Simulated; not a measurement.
# Collinear magnetic orders of 1 ML Co on W(110), 3 substrate layers

Wanted: the moments of 1 ML Co on W(110), 3 substrate layers and the energy of each order that was tried.

Method: PBE; plane-wave spin-polarised DFT, collinear, PAW, self-consistent single point; PAW set soft_1.

This is a report of a sequence of runs, with most program output left out.

## (1) Starting point

The cell holds 4 atoms: 3 W and 1 Co. Its edges and angles: a = 2.741 Å, b = 2.741 Å, c = 20.564 Å, α = 90.0°, β = 90.0°, γ = 109.5°. pseudomorphic film on a typed substrate lattice, hard-sphere layer spacings, unrelaxed, 14 A of vacuum. Vacuum lies along c.

## (2) Order 1, typed as ferro +

The density is converged from the given moments; the state reached depends on that start.

All moments start parallel, the simplest order.

input.yaml

```yaml
crystal:
  lattice:
    - [1.582345, -2.237774, 0.0]
    - [1.582345, 2.237774, 0.0]
    - [0.0, 0.0, 20.564189]
  atoms:
    - { symbol: W, position: [0.0, 0.0, 0.340398] }
    - { symbol: W, position: [0.5, 0.5, 0.449217] }
    - { symbol: W, position: [0.0, 0.0, 0.558035] }
    - { symbol: Co, position: [0.5, 0.5, 0.659602], spin: 2.0 }
magnetization:
  spin_polarized: true
kpoints:
  mp_grid: { grid: [18, 18, 1] }
hamiltonian:
  xc: pbe
  pseudopotentials: { kind: paw, paw: { folder: soft_1 } }
scf:
  occupations: { method: fermi_dirac, width: 0.1 }
  lower_state_search: "off"
checkpoint:
  write: ground.run
  compress: false
  write_wavefunctions: false
  write_every: 100000
```

Launch:

```sh
$ dft run input.yaml --threads 4 --pin off --max-ram 8192MiB --backend cpu --events-out ev --progress --plain --runs-dir out
```

It took 44 s on 4 threads of Arm Neoverse V1, shared host; peak memory 0.87 GiB.

Site moment by atom:

```
atom  site moment (μB)
  W1              0.01
  W2              0.00
  W3              0.04
 Co4              1.74
```

The run ends ferromagnetic, with moments up to 1.74 μB.

## (3) Start 2: antiferro q=(1/2,1/2,0) +−

Wavevectors q are in fractions of the reciprocal vectors of the first cell as typed.

Opposed moments come next; the k mesh has the same density, so that energies compare.

The cell is doubled to 8 atoms to hold this order.

input.yaml, the sections that differ from step 2:

```yaml
crystal:
  lattice:
    - [3.16469, -4.475548, 0.0]
    - [3.16469, 0.0, 0.0]
    - [0.0, 0.0, 20.564189]
  atoms:
    - { symbol: W, position: [0.0, 0.0, 0.340398] }
    - { symbol: W, position: [0.5, 0.0, 0.340398] }
    - { symbol: W, position: [0.0, 0.5, 0.449217] }
    - { symbol: W, position: [0.5, 0.5, 0.449217] }
    - { symbol: W, position: [0.0, 0.0, 0.558035] }
    - { symbol: W, position: [0.5, 0.0, 0.558035] }
    - { symbol: Co, position: [0.0, 0.5, 0.659602], spin: 2.0 }
    - { symbol: Co, position: [0.5, 0.5, 0.659602], spin: -2.0 }
kpoints:
  mp_grid: { grid: [9, 18, 1] }
# magnetization, hamiltonian, scf, checkpoint: as in step 2
```

Run time: 50 s. Hardware: 4 threads; peak memory 1.5 GiB; 3.3 min of CPU time.

Site moment by atom:

```
atom  site moment (μB)
  W1             -0.06
  W2              0.06
  W3              0.01
  W4             -0.01
  W5             -0.01
  W6              0.01
 Co7              1.50
 Co8             -1.50
```

The run ends antiferromagnetic, with moments up to 1.50 μB, 19.1 meV an atom above the first run in free energy.

## (4) Order 3, typed as antiferro q=(0,1/2,0) +−

The cell is doubled to 8 atoms to hold this order.

This run holds the same structure in another cell (a 5.481 → 2.741 Å, b 3.165 → 5.481 Å, γ 54.7 → 109.5°).

input.yaml, the sections that differ from step 3:

```yaml
crystal:
  lattice:
    - [1.582345, -2.237774, 0.0]
    - [3.16469, 4.475548, 0.0]
    - [0.0, 0.0, 20.564189]
  atoms:
    - { symbol: W, position: [0.0, 0.0, 0.340398] }
    - { symbol: W, position: [0.0, 0.5, 0.340398] }
    - { symbol: W, position: [0.5, 0.25, 0.449217] }
    - { symbol: W, position: [0.5, 0.75, 0.449217] }
    - { symbol: W, position: [0.0, 0.0, 0.558035] }
    - { symbol: W, position: [0.0, 0.5, 0.558035] }
    - { symbol: Co, position: [0.5, 0.25, 0.659602], spin: 2.0 }
    - { symbol: Co, position: [0.5, 0.75, 0.659602], spin: -2.0 }
kpoints:
  mp_grid: { grid: [18, 9, 1] }
# magnetization, hamiltonian, scf, checkpoint: as in step 3
```

The job ended after 73 s (4 threads; peak memory 2 GiB).

Site moment by atom:

```
atom  site moment (μB)
  W1              0.00
  W2              0.00
  W3             -0.01
  W4              0.01
  W5              0.00
  W6              0.00
 Co7              1.65
 Co8             -1.65
```

The run ends antiferromagnetic, with moments up to 1.65 μB, 9.05 meV an atom above the first run in free energy.

## (5) Energies of the orders

Lowest of the starts tried; no proof of the ground state. Ranking, by row:

```
               typed order        final state  order kept  energy over the lowest (meV an atom)  energy (meV a magnetic atom)  largest moment (μB)  net moment (μB a cell)  atoms
                   ferro +      ferromagnetic         yes                                     0                             0                 1.74                   1.754      4
  antiferro q=(0,1/2,0) +-  antiferromagnetic         yes                                 9.053                         36.21                1.655                       0      8
antiferro q=(1/2,1/2,0) +-  antiferromagnetic         yes                                 19.06                         76.24                1.495                       0      8
```

## (6) Do the couplings give these energies?

Couplings from a run on the lowest state (constrained moments), for some of the shells:

```
 pair  distance (Å)  mean J (meV)  range within the shell (meV)
Co–Co          2.74          10.3                             0
Co–Co          3.16         -4.74                             0
Co–Co          4.48        -0.429                             0
Co–Co          5.25        0.0518                             0
Co–Co          5.48        -0.658                             0
Co–Co          6.33         0.720                             0
Co–Co          6.90         0.154                             0
Co–Co          7.75        0.0596                             0
```

With E = −Σ J e·e over ordered pairs, summed pair by pair out to 8.95 Å, the orders cost (meV a magnetic atom):

```
               typed order  self-consistent  from the couplings
                   ferro +              0.0                 0.0
  antiferro q=(0,1/2,0) +-             36.2                21.6
antiferro q=(1/2,1/2,0) +-             76.2                83.6
```

## (7) Outcome

- lowest state found: ferromagnetic (typed ferro +)
- largest site moment in that state: 1.74 μB
- net moment a cell in that state: 1.75 μB
- next state: antiferromagnetic, 36.2 meV a magnetic atom higher

In words: Of the runs that finished, the ferromagnetic state from the start «ferro +» lies lowest, with moments up to 1.74 μB, 36 meV a magnetic atom below the next, an antiferromagnetic state. The couplings rank the orders as the self-consistent runs do; the largest miss is 14.6 meV, on an order at 36.2 meV.

Caveats: Only free energies at a smearing of 0.1 eV are compared; with states at the Fermi level the differences shift at zero width. Only the starts of this study were tried, which is no proof of the ground state: further patterns and wavevectors are not in the ranking. The program's own search for lower states was off in the run that this rests on.

[Logs and program files are shortened in this print: banners, set-up blocks, solver, clock and traceback lines can be left out without a mark of their own.]

[Logs are printed without paths, hosts, clocks, repeated set-up lines and the standing remarks that a program may print on its own settings, such as how far it seeks lower states.]

[Hosts, paths, dates, database ids (printed as entryN), source tags and the programs' standing remarks are cut or masked in the printed files.]

[Where a cell is said to come from a database of computed structures, the database is the Materials Project.]
